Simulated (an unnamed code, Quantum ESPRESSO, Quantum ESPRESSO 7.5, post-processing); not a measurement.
## 1T-HfS2, layer by layer

Aim: screening, gap and ionisation potential of 1T-HfS2 against the number of layers.

Program: Quantum ESPRESSO 7.5. Level of theory: plane-wave DFT, vdW-DF-cx, GBRV ultrasoft pseudopotentials made under PBE (geometry by the unnamed code with PAW datasets; geometry under PBE and PBE-D3(BJ)). Results are calculated unless marked as measured.

This is a report of a sequence of runs, with most program output left out.

## (1) Set-up

The cell holds 3 atoms: 2 S and 1 Hf. Its edges and angles: a = 3.640 Å, b = 3.640 Å, c = 20.212 Å, α = 90.0°, β = 90.0°, γ = 120.0°. It derives from HfS2. Vacuum lies along c.

## (2) Relaxation with the unnamed code, 1 layer

The geometry comes first, from a plane-wave PAW code, so that the later runs on this slab share one structure.

input.yaml reads:

```yaml
crystal:
  lattice:
    - [3.64, 0.0, 0.0]
    - [-1.82, 3.1523324698, 0.0]
    - [0.0, 0.0, 20.2121591907]
  atoms:
    - { symbol: S, position: [0.6666666667, 0.3333333333, 0.4205389399] }
    - { symbol: Hf, position: [0.0, 0.0, 0.5] }
    - { symbol: S, position: [0.3333333333, 0.6666666667, 0.5794610601] }
kpoints:
  mp_grid: { grid: [12, 12, 1] }
hamiltonian:
  xc: pbe
scf:
  occupations: { method: fermi_dirac, width: 0.05 }
  convergence: { dr2_threshold: 1.0e-08 }
efield:
  axis: 3
  dipole_correction: true
  ramp_position: 0.97
  ramp_width: 0.04
relax:
  f_tol: 0.01
  cell: { fix: [c, alpha, beta] }
output:
  write_potential: true
  write_density: true
  volumetric_format: npy
```

Command:

```console
> dft run input.yaml --threads 4 --pin off --max-ram 8192MiB --backend cpu --events-out ev --progress --plain --runs-dir out
```

Wall time 18 s (4 threads of Intel Xeon at 2.70GHz, shared host); peak memory 0.58 GiB.

The steps of the relaxation:

| step | energy less that of the first step (eV) | largest force component (eV/Å) | pressure (GPa) | volume (Å³) |
| --- | --- | --- | --- | --- |
| 1 | 0.0000 | 1.6737 | -2.21 | 231.92 |
| 2 | -0.2410 | 0.5368 | 0.95 | 230.84 |
| 3 | -0.2663 | 0.0574 | -0.10 | 233.66 |
| 4 | -0.2666 | 0.0022 | 0.00 | 233.41 |
| 5* | -0.2667 | 0.0022 | 0.00 | 233.41 |

Relaxation steps marked * repeat the geometry before them on a plane-wave basis chosen anew for their cell, so energy and pressure can jump there.

Forces are held to the 6 operations that the run works with; a distortion that breaks them can't arise in this run.

| cell as run | before | after | change |
| --- | --- | --- | --- |
| a (Å) | 3.640 | 3.652 | +0.3 % |
| b (Å) | 3.640 | 3.652 | +0.3 % |

The atoms that moved most (Å, along periodic axes as changes of fractional coordinates times the final cell, across vacuum about the mean position):

| atom | dx | dy | dz | length |
| --- | --- | --- | --- | --- |
| S3 | 0.000 | 0.000 | -0.159 | 0.159 |
| S1 | 0.000 | 0.000 | 0.159 | 0.159 |

The relaxed structure:

```xyz
3
Lattice="3.6516 0.0000 0.0000 -1.8258 3.1624 0.0000 0.0000 0.0000 20.2122" Properties=species:S:1:pos:R:3
S     1.8258    1.0541    8.6594
Hf    0.0000    0.0000   10.1061
S     0.0000    2.1083   11.5527
```

This step gave:

* free energy: -17530.2056 eV
* Fermi energy: -1.379 eV
* gap by band count: 1.307 eV
* symmetry operations: 6
* dipole along the normal: 1.27e-5 e·Å
* vacuum level at the upper face over a Fermi level inside the gap: 5.777 eV
* vacuum level at the lower face over a Fermi level inside the gap: 5.777 eV

## (3) Self-consistent run, 1 layer: no field

The zero-field run is the reference. tefield and dipfield are on already, so that all runs share k-points and boundary.

Level of this step: plane-wave DFT, vdW-DF-cx, GBRV ultrasoft pseudopotentials made under PBE (Quantum ESPRESSO 7.5). input_dft overrides the functional of the files.

n1.f0.in reads:

```
&control
  prefix = 'n1.f0'
  outdir = './out'
  pseudo_dir = './pseudo'
  calculation = 'scf'
  tprnfor = .true.
  tefield = .true.
  dipfield = .true.
/
&system
  ibrav = 0
  nat = 3
  ntyp = 2
  ecutwfc = 40
  ecutrho = 200
  input_dft = 'vdw-df-cx'
  occupations = 'smearing'
  smearing = 'fd'
  degauss = 0.004
  edir = 3
  emaxpos = 0.97
  eopreg = 0.04
  eamp = 0.0
  nbnd = 16
/
&electrons
  conv_thr = 1e-09
  mixing_beta = 0.4
  electron_maxstep = 120
  mixing_mode = 'plain'
/
ATOMIC_SPECIES
  S   32.0600  s_pbe_v1.4.uspp.F.UPF
  Hf  178.4900  hf_pbe_v1.uspp.F.UPF
CELL_PARAMETERS angstrom
  3.65162476862986 0.00000000000000 0.00000000000000
  -1.82581238431493 3.16239981472194 -0.00000000000000
  0.00000000000000 0.00000000000000 20.21215919070000
ATOMIC_POSITIONS crystal
  S   0.666666666667 0.333333333333 0.428426920017
  Hf  0.000000000000 0.000000000000 0.500000024928
  S   0.333333333333 0.666666666667 0.571573055055
K_POINTS automatic
  12 12 1 0 0 0
```

Command:

```console
> OMP_NUM_THREADS=1 mpirun -n 4 pw.x -nk 4 -in n1.f0.in > n1.f0.out
```

Read from the output:

* free energy: -2807.6998 eV
* Fermi energy: -1.992 eV
* dipole along the normal: 0 e·Å
* valence top, on the run's zero: -2.606 eV
* conduction bottom, on the run's zero: -1.321 eV
* gap by band count: 1.286 eV

The run needed 13 iterations to bring the estimated error under 1e-09 Ry; the largest force on any atom, held or free, is 0.24 eV/Å.

## (4) Electrostatic potential, 1 layer

The vacuum level is read from the electrostatic potential (plot_num = 11), averaged over planes.

n1.f0.pot.in reads:

```
&inputpp
  prefix = 'n1.f0'
  outdir = './out'
  filplot = 'n1.f0.pot.dat'
  plot_num = 11
/
```

Command:

```console
> OMP_NUM_THREADS=1 mpirun -n 4 pp.x -in n1.f0.pot.in > n1.f0.pot.out
```

Numbers from this step:

| Property | Result |
| --- | --- |
| slope of the potential above | 6.31e-5 eV/Å |
| upper vacuum line continued to the top atoms, over the valence top | 6.525 eV |
| slope of the potential below | -4.72e-5 eV/Å |
| lower vacuum line continued to the bottom atoms, over the valence top | 6.525 eV |
| vacuum level at the upper face over the valence top of the mesh | 6.525 eV |
| vacuum level at the lower face over the valence top of the mesh | 6.525 eV |

Electrostatic potential energy of an electron, with the sawtooth; zero at the highest filled level of the SCF mesh. Table of potential energy, planar mean by z:

| z (Å) | potential energy, planar mean (eV) |
| --- | --- |
| 0 | 6.53 |
| 1 | 6.52 |
| 2 | 6.52 |
| 3 | 6.52 |
| 4 | 6.52 |
| 5 | 6.52 |
| 6 | 6.51 |
| 7 | 6.29 |
| 8 | 1.52 |
| 9 | -7.56 |
| 10 | -4.69 |
| 11 | -5.69 |
| 12 | -2.44 |
| 13 | 6.08 |
| 14 | 6.50 |
| 15 | 6.52 |
| 16 | 6.52 |
| 17 | 6.52 |
| 18 | 6.52 |
| 19 | 6.53 |
| 20 | 6.53 |

## (5) Self-consistent run, 1 layer: field 0.1 V/Å

eamp is the field in Hartree atomic units (1 a.u. = 51.42 V/Å). With dipfield on, it is the field in the vacuum beside an isolated sheet. The run starts from the density of the one before.

n1.f1.in, as its differences from the input of step 3:

```diff
@@ -1,3 +1,3 @@
 &control
-  prefix = 'n1.f0'
+  prefix = 'n1.f1'
   outdir = './out'
@@ -22,3 +22,3 @@
   eopreg = 0.04
-  eamp = 0.0
+  eamp = 0.00194469
   nbnd = 16
@@ -30,2 +30,3 @@
   mixing_mode = 'plain'
+  startingpot = 'file'
 /
```

Command:

```console
> cp -r out/n1.f0.save out/n1.f1.save
> OMP_NUM_THREADS=1 mpirun -n 4 pw.x -nk 4 -in n1.f1.in > n1.f1.out
```

Read from the output:

| Item | Value |
| --- | --- |
| free energy | -2807.7013 eV |
| Fermi energy | -1.977 eV |
| dipole along the normal | 0.03033 e·Å |
| valence top, on the run's zero | -2.591 eV |
| conduction bottom, on the run's zero | -1.306 eV |

## (6) Potential by pp.x, 1 layer

n1.f1.pot.in reads:

```
&inputpp
  prefix = 'n1.f1'
  outdir = './out'
  filplot = 'n1.f1.pot.dat'
  plot_num = 11
/
```

Command:

```console
> OMP_NUM_THREADS=1 mpirun -n 4 pp.x -in n1.f1.pot.in > n1.f1.pot.out
```

Numbers from this step:

```
slope of the potential above                                          : 0.1001 eV/Å
upper vacuum line continued to the top atoms, over the valence top    : 6.432 eV
slope of the potential below                                          : 0.09994 eV/Å
lower vacuum line continued to the bottom atoms, over the valence top : 6.618 eV
```

The slope in the vacuum is 0.100 eV/Å for an applied 0.10 V/Å, as it should be.

## (7) Band structure, 1 layer: no field

A bands run reads the converged density and follows the path given under K_POINTS.

n1.f0.bands.in, as its differences from the input of step 5:

```diff
@@ -1,7 +1,6 @@
 &control
-  prefix = 'n1.f1'
+  prefix = 'n1.f0.bands'
   outdir = './out'
   pseudo_dir = './pseudo'
-  calculation = 'scf'
-  tprnfor = .true.
+  calculation = 'bands'
   tefield = .true.
@@ -22,3 +21,3 @@
   eopreg = 0.04
-  eamp = 0.00194469
+  eamp = 0.0
   nbnd = 16
@@ -26,7 +25,6 @@
 &electrons
-  conv_thr = 1e-09
+  conv_thr = 1e-07
   mixing_beta = 0.4
   electron_maxstep = 120
-  mixing_mode = 'plain'
-  startingpot = 'file'
+  mixing_mode = 'local-TF'
 /
@@ -43,3 +41,7 @@
   S   0.333333333333 0.666666666667 0.571573055055
-K_POINTS automatic
-  12 12 1 0 0 0
+K_POINTS crystal_b
+4
+  0.0000000000 0.0000000000 0.0000000000 12
+  0.5000000000 0.0000000000 0.0000000000 12
+  0.3333333333 0.3333333333 0.0000000000 12
+  0.0000000000 0.0000000000 0.0000000000 1
```

Command:

```console
> cp -r out/n1.f0.save out/n1.f0.bands.save
> cp out/n1.f0.xml out/n1.f0.bands.xml
> OMP_NUM_THREADS=1 mpirun -n 4 pw.x -nk 4 -in n1.f0.bands.in > n1.f0.bands.out
```

This step gave:

| Quantity | Value |
| --- | --- |
| dipole along the normal | 0 e·Å |
| valence top, on the run's zero | -2.606 eV |
| conduction bottom, on the run's zero | -1.321 eV |

Band numbers count within the set of bands kept for display. The electronic bands at the labelled points (eV, zero at the highest filled level of the SCF mesh; v1 is the highest filled band, c1 the lowest empty one):

| point | v4 | v3 | v2 | v1 | c1 | c2 | c3 | c4 |
| --- | --- | --- | --- | --- | --- | --- | --- | --- |
| Γ | -2.58 | -0.85 | 0.00 | 0.00 | 2.03 | 2.03 | 2.76 | 3.82 |
| halfway | -2.34 | -2.33 | -0.88 | -0.49 | 1.67 | 3.28 | 3.61 | 4.71 |
| M | -2.36 | -2.22 | -1.24 | -1.04 | 1.29 | 4.02 | 4.08 | 6.19 |
| halfway | -2.34 | -2.17 | -1.84 | -1.32 | 2.09 | 3.79 | 3.86 | 5.58 |
| K | -3.35 | -1.80 | -1.80 | -1.72 | 2.74 | 3.58 | 3.58 | 5.86 |
| halfway | -2.65 | -2.08 | -1.52 | -0.53 | 2.38 | 2.64 | 4.03 | 4.91 |
| Γ | -2.58 | -0.85 | 0.00 | 0.00 | 2.03 | 2.03 | 2.76 | 3.82 |

Along this path the valence top lies at Γ and the conduction bottom at M.

## (8) Polarisability from the dipole between 0 and 0.1 V/A, 1 layer

Read from the output:

```
change of slope in the vacuum : 0.09999 eV/Å
polarisability a cell         : 4.368 Å³
sheet polarisability 4πα/A    : 4.754 Å
```

Table of change of the potential energy, second field less first by z:

z (Å), change of the potential energy, second field less first (eV) and a bar from the least value:
```
      0.0     -0.385 #######
      0.5     -0.722 
      1.0     -0.672 #
      1.5     -0.622 ##
      2.0     -0.572 ###
      2.5     -0.522 ####
      3.0     -0.472 #####
      3.5     -0.422 ######
      4.0     -0.372 #######
      4.5     -0.322 ########
      5.0     -0.272 #########
      5.5     -0.222 ###########
      6.0     -0.173 ############
      6.5     -0.125 #############
      7.0     -0.081 #############
      7.5     -0.044 ##############
      8.0     -0.020 ###############
      8.5     -0.011 ###############
      9.0     -0.007 ###############
      9.5     -0.005 ###############
     10.0     -0.001 ###############
     10.5      0.004 ###############
     11.0      0.006 ###############
     11.5      0.009 ###############
     12.0      0.016 ################
     12.5      0.033 ################
     13.0      0.065 #################
     13.5      0.108 #################
     14.0      0.155 ##################
     14.5      0.204 ###################
     15.0      0.253 #####################
     15.5      0.303 ######################
     16.0      0.353 #######################
     16.5      0.403 ########################
     17.0      0.453 #########################
     17.5      0.503 ##########################
     18.0      0.553 ###########################
     18.5      0.603 ############################
     19.0      0.653 #############################
     19.5      0.703 ##############################
     20.0     -0.001 ###############
```

## (9) Geometry from the unnamed code, 2 layers

Level of this step: plane-wave DFT, PBE-D3(BJ), unnamed-code PAW (unnamed code).

System of this step: 1T-HfS2, 2 layers, AA stacking. The cell holds 6 atoms: 4 S and 2 Hf. Its edges and angles: a = 3.640 Å, b = 3.640 Å, c = 26.724 Å, α = 90.0°, β = 90.0°, γ = 120.0°. It derives from HfS2. Vacuum lies along c.

input.yaml, the sections that differ from step 2:

```yaml
crystal:
  lattice:
    - [3.64, 0.0, 0.0]
    - [-1.82, 3.1523324698, 0.0]
    - [0.0, 0.0, 26.7243183815]
  atoms:
    - { symbol: S, position: [0.6666666667, 0.3333333333, 0.3180623685] }
    - { symbol: Hf, position: [0.0, 0.0, 0.3781604249] }
    - { symbol: S, position: [0.3333333333, 0.6666666667, 0.4382584814] }
    - { symbol: S, position: [0.6666666667, 0.3333333333, 0.5617415186] }
    - { symbol: Hf, position: [0.0, 0.0, 0.6218395751] }
    - { symbol: S, position: [0.3333333333, 0.6666666667, 0.6819376315] }
hamiltonian:
  xc: pbe
  dispersion: d3bj
# kpoints, scf, efield, relax, output: as in step 2
```

Command:

```console
> dft run input.yaml --threads 4 --pin off --max-ram 8192MiB --backend cpu --events-out ev --progress --plain --runs-dir out
```

The job ended after 45 s (4 threads; peak memory 0.76 GiB; 2.5 min of CPU time).

The steps of the relaxation:

| step | energy less that of the first step (eV) | largest force component (eV/Å) | pressure (GPa) | volume (Å³) |
| --- | --- | --- | --- | --- |
| 1 | 0.0000 | 1.7521 | -4.10 | 306.65 |
| 2 | -0.5207 | 0.5970 | 1.12 | 301.13 |
| 3 | -0.6041 | 0.0876 | -0.34 | 302.76 |
| 4 | -0.6324 | 0.0996 | -0.17 | 301.37 |
| 5 | -0.6340 | 0.0088 | 0.00 | 301.85 |
| 6* | -0.6337 | 0.0087 | 0.00 | 301.85 |

Relaxation steps marked * repeat the geometry before them on a plane-wave basis chosen anew for their cell, so energy and pressure can jump there.

Forces are held to the 6 operations that the run works with; a distortion that breaks them can't arise in this run.

| cell as run | before | after | change |
| --- | --- | --- | --- |
| a (Å) | 3.640 | 3.611 | -0.8 % |
| b (Å) | 3.640 | 3.611 | -0.8 % |

The atoms that moved most (Å, along periodic axes as changes of fractional coordinates times the final cell, across vacuum about the mean position):

| atom | dx | dy | dz | length |
| --- | --- | --- | --- | --- |
| S1 | 0.000 | 0.000 | 0.513 | 0.513 |
| S6 | 0.000 | 0.000 | -0.513 | 0.513 |
| Hf5 | 0.000 | 0.000 | -0.365 | 0.365 |
| Hf2 | 0.000 | 0.000 | 0.365 | 0.365 |
| S4 | 0.000 | 0.000 | -0.214 | 0.214 |
| S3 | 0.000 | 0.000 | 0.214 | 0.214 |

Final coordinates:

```xyz
6
Lattice="3.6114 0.0000 0.0000 -1.8057 3.1276 0.0000 0.0000 0.0000 26.7243" Properties=species:S:1:pos:R:3
S     1.8057    1.0425    9.0129
Hf    0.0000    0.0000   10.4711
S     0.0000    2.0850   11.9266
S     1.8057    1.0425   14.7978
Hf    0.0000    0.0000   16.2532
S     0.0000    2.0850   17.7114
```

This step gave:

- free energy: -35062.0357 eV
- Fermi energy: 1.012 eV
- gap by band count: 1.125 eV
- dipole along the normal: 3.41e-6 e·Å
- vacuum level at the upper face over a Fermi level inside the gap: 5.774 eV
- vacuum level at the lower face over a Fermi level inside the gap: 5.774 eV

## (10) Ground state, 2 layers: no field

Level of this step: plane-wave DFT, vdW-DF-cx, GBRV ultrasoft pseudopotentials made under PBE (Quantum ESPRESSO 7.5). input_dft overrides the functional of the files.

n2.f0.in reads:

```
&control
  prefix = 'n2.f0'
  outdir = './out'
  pseudo_dir = './pseudo'
  calculation = 'scf'
  tprnfor = .true.
  tefield = .true.
  dipfield = .true.
/
&system
  ibrav = 0
  nat = 6
  ntyp = 2
  ecutwfc = 40
  ecutrho = 200
  input_dft = 'vdw-df-cx'
  occupations = 'smearing'
  smearing = 'fd'
  degauss = 0.004
  edir = 3
  emaxpos = 0.97
  eopreg = 0.04
  eamp = 0.0
  nbnd = 28
/
&electrons
  conv_thr = 1e-09
  mixing_beta = 0.4
  electron_maxstep = 120
  mixing_mode = 'plain'
/
ATOMIC_SPECIES
  S   32.0600  s_pbe_v1.4.uspp.F.UPF
  Hf  178.4900  hf_pbe_v1.uspp.F.UPF
CELL_PARAMETERS angstrom
  3.61140426985829 -0.00000000000000 0.00000000000000
  -1.80570213492914 3.12756784103287 0.00000000000000
  0.00000000000000 0.00000000000000 26.72431838150000
ATOMIC_POSITIONS crystal
  S   0.666666666667 0.333333333333 0.337253836045
  Hf  -0.000000000000 -0.000000000000 0.391818582319
  S   0.333333333333 0.666666666667 0.446280797421
  S   0.666666666667 0.333333333333 0.553719202127
  Hf  0.000000000000 0.000000000000 0.608181417277
  S   0.333333333333 0.666666666667 0.662746164811
K_POINTS automatic
  12 12 1 0 0 0
```

Command:

```console
> OMP_NUM_THREADS=1 mpirun -n 4 pw.x -nk 4 -in n2.f0.in > n2.f0.out
```

Numbers from this step:

* free energy: -5615.6548 eV
* Fermi energy: 0.1242 eV
* dipole along the normal: -4.16e-5 e·Å
* valence top, on the run's zero: -0.4014 eV
* conduction bottom, on the run's zero: 0.6999 eV
* gap by band count: 1.101 eV

## (11) Electrostatic potential, 2 layers

n2.f0.pot.in reads:

```
&inputpp
  prefix = 'n2.f0'
  outdir = './out'
  filplot = 'n2.f0.pot.dat'
  plot_num = 11
/
```

Command:

```console
> OMP_NUM_THREADS=1 mpirun -n 4 pp.x -in n2.f0.pot.in > n2.f0.pot.out
```

Read from the output:

* slope of the potential above: 5.08e-5 eV/Å
* upper vacuum line continued to the top atoms, over the valence top: 6.442 eV
* slope of the potential below: -4.25e-5 eV/Å
* lower vacuum line continued to the bottom atoms, over the valence top: 6.441 eV
* vacuum level at the upper face over the valence top of the mesh: 6.442 eV
* vacuum level at the lower face over the valence top of the mesh: 6.441 eV

## (12) Ground state, 2 layers: field 0.1 V/Å

n2.f1.in, as its differences from the input of step 10:

```diff
@@ -1,3 +1,3 @@
 &control
-  prefix = 'n2.f0'
+  prefix = 'n2.f1'
   outdir = './out'
@@ -22,3 +22,3 @@
   eopreg = 0.04
-  eamp = 0.0
+  eamp = 0.00194469
   nbnd = 28
@@ -30,2 +30,3 @@
   mixing_mode = 'plain'
+  startingpot = 'file'
 /
```

Command:

```console
> cp -r out/n2.f0.save out/n2.f1.save
> OMP_NUM_THREADS=1 mpirun -n 4 pw.x -nk 4 -in n2.f1.in > n2.f1.out
```

This step gave:

```
free energy                          : -5615.6578 eV
Fermi energy                         : 0.1406 eV
dipole along the normal              : 0.05975 e·Å
valence top, on the run's zero       : -0.3609 eV
conduction bottom, on the run's zero : 0.6922 eV
gap by band count                    : 1.053 eV
```

## (13) Electrostatic potential, 2 layers

n2.f1.pot.in reads:

```
&inputpp
  prefix = 'n2.f1'
  outdir = './out'
  filplot = 'n2.f1.pot.dat'
  plot_num = 11
/
```

Command:

```console
> OMP_NUM_THREADS=1 mpirun -n 4 pp.x -in n2.f1.pot.in > n2.f1.pot.out
```

This step gave:

```
slope of the potential above                                          : 0.1000 eV/Å
upper vacuum line continued to the top atoms, over the valence top    : 6.375 eV
slope of the potential below                                          : 0.09995 eV/Å
lower vacuum line continued to the bottom atoms, over the valence top : 6.462 eV
```

The slope in the vacuum is 0.100 eV/Å for an applied 0.10 V/Å, as it should be.

[end of part 1 of 2]

[Logs are printed without paths, hosts, clocks, repeated set-up lines and the standing remarks that a program may print on its own settings, such as how far it seeks lower states.]

[Hosts, paths, dates, database ids (printed as entryN), source tags and the programs' standing remarks are cut or masked in the printed files.]

[Maps of the electrostatic potential energy from the unnamed code leave out the sawtooth potential of an applied field or a dipole correction, so their vacuum need not be flat; planar profiles and work functions include it.]
